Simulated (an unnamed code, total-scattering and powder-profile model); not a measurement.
# CaBeSb: G(r) from the structure

Space group P6_3/mmc (no. 194), a = 4.1197 Å, c = 8.7806 Å.

```csv
site,atom,x,y,z
2c,Sb,2/3,1/3,3/4
2a,Ca,0,0,1/2
2d,Be,2/3,1/3,1/4
```

A made-up structure: cell and coordinates come from a PBEsol relaxation of a made-up starting structure.

Simulated PDF in the usual small-box form: Gaussian pair peaks weighted by bi bj/⟨b⟩² (atomic numbers for X-rays), the baseline −4πρ₀r, resolution damping and a Fourier cut at Qmax. Settings: X-ray weights (bi = Z), Uiso Sb 0.0086, Ca 0.0142, Be 0.0182 Å², Qmax 27 Å⁻¹, Qdamp 0.03 Å⁻¹, Qbroad 0.02 Å⁻¹, δ₂ 1 Å², r up to 10.0 Å.

Q: Where are the maxima of G(r), and which pairs make the first ones?

| maximum (Å) | G (Å⁻²) | heaviest pairs near it |
| --- | --- | --- |
| 2.36 | -0.6 | Sb–Be 2.379 Å, 3 per Sb on average |
| 3.23 | 4.0 | Sb–Ca 3.237 Å, 6 per Sb on average |
| 4.12 | 4.8 | Sb–Sb 4.120 Å, 6 per Sb on average; Ca–Ca 4.120 Å, 6 per Ca on average |

Weights bi bj/⟨b⟩² an atom pair: Sb–Sb 4.16, Sb–Ca 1.63, Sb–Be 0.33, Ca–Ca 0.64, Ca–Be 0.13, Be–Be 0.03.

Further pairs under 3.3 Å, not among the heaviest above: Ca–Be 3.237 Å, 6 per Ca.

Maxima of clear prominence from the shortest distance on, r in Å (G in Å⁻²): 2.36 (-0.6), 3.23 (4.0), 4.12 (4.8), 5.03 (3.4), 6.57 (3.8), 7.08 (1.9), 7.67 (2.1), 8.23 (1.4), 8.93 (1.3), 9.67 (6.6).

r (Å), G (Å⁻²) and a bar:
```
     1.00      -0.58 ###########
     1.20      -0.70 ###########
     1.40      -0.82 ##########
     1.60      -0.93 ##########
     1.80      -1.05 ##########
     2.00      -1.14 #########
     2.20      -0.92 ##########
     2.40      -0.67 ###########
     2.60      -1.27 #########
     2.80      -1.55 ########
     3.00      -0.17 #############
     3.20       3.88 #########################
     3.40       1.18 #################
     3.60      -1.81 #######
     3.80      -1.81 #######
     4.00       2.35 #####################
     4.20       3.64 #########################
     4.40      -1.30 #########
     4.60      -2.18 ######
     4.80      -0.70 ###########
     5.00       3.32 ########################
     5.20       1.82 ###################
     5.40      -1.09 ##########
     5.60      -2.94 ####
     5.80      -2.49 #####
     6.00      -1.31 #########
     6.20      -1.51 ########
     6.40       1.39 #################
     6.60       3.77 #########################
     6.80       1.20 #################
     7.00       1.40 ##################
     7.20       0.49 ###############
     7.40      -2.80 ####
     7.60       1.22 #################
     7.80      -0.12 #############
     8.00      -1.84 #######
     8.20       1.31 #################
     8.40      -0.98 ##########
     8.60      -2.29 ######
     8.80       0.61 ###############
     9.00       1.19 #################
     9.20      -0.37 ############
     9.40      -1.55 ########
     9.60       5.29 ##############################
     9.80       2.98 #######################
    10.00      -4.07
```

Partial contributions at the maxima (each with its share of the baseline):

| r (Å) | Sb-Sb | Sb-Ca | Sb-Be | Ca-Ca | Ca-Be | Be-Be |
| --- | --- | --- | --- | --- | --- | --- |
| 2.40 | -0.6 | -0.5 | 0.6 | -0.1 | 0.0 | 0.0 |
| 3.20 | -0.9 | 4.7 | -0.1 | -0.1 | 0.3 | 0.0 |
| 4.10 | 5.1 | -0.9 | -0.1 | 0.6 | -0.1 | 0.0 |
| 5.00 | 3.7 | -0.1 | -0.1 | -0.2 | 0.0 | 0.0 |
| 6.60 | 0.7 | 3.3 | -0.2 | -0.3 | 0.2 | 0.0 |
| 7.10 | 1.5 | 0.6 | -0.3 | 0.1 | 0.0 | 0.0 |
| 7.70 | 4.2 | -1.5 | -0.3 | -0.3 | -0.1 | 0.0 |
| 8.20 | 0.7 | 0.1 | 0.1 | 0.4 | 0.0 | 0.0 |
| 8.90 | -1.7 | 3.1 | -0.1 | -0.2 | 0.2 | 0.0 |
| 9.70 | 6.8 | -0.4 | -0.2 | 0.3 | -0.1 | 0.0 |

Run time: 12 s on 4 threads of Arm Neoverse V2, shared host (unnamed code, cell relaxation, PBEsol, CaBeSb, 6 atoms, k-mesh 7×7×4, cutoff 420 eV).

[Logs are printed without paths, hosts, clocks, repeated set-up lines and the standing remarks that a program may print on its own settings, such as how far it seeks lower states.]

[A formula made up here can match a known compound.]
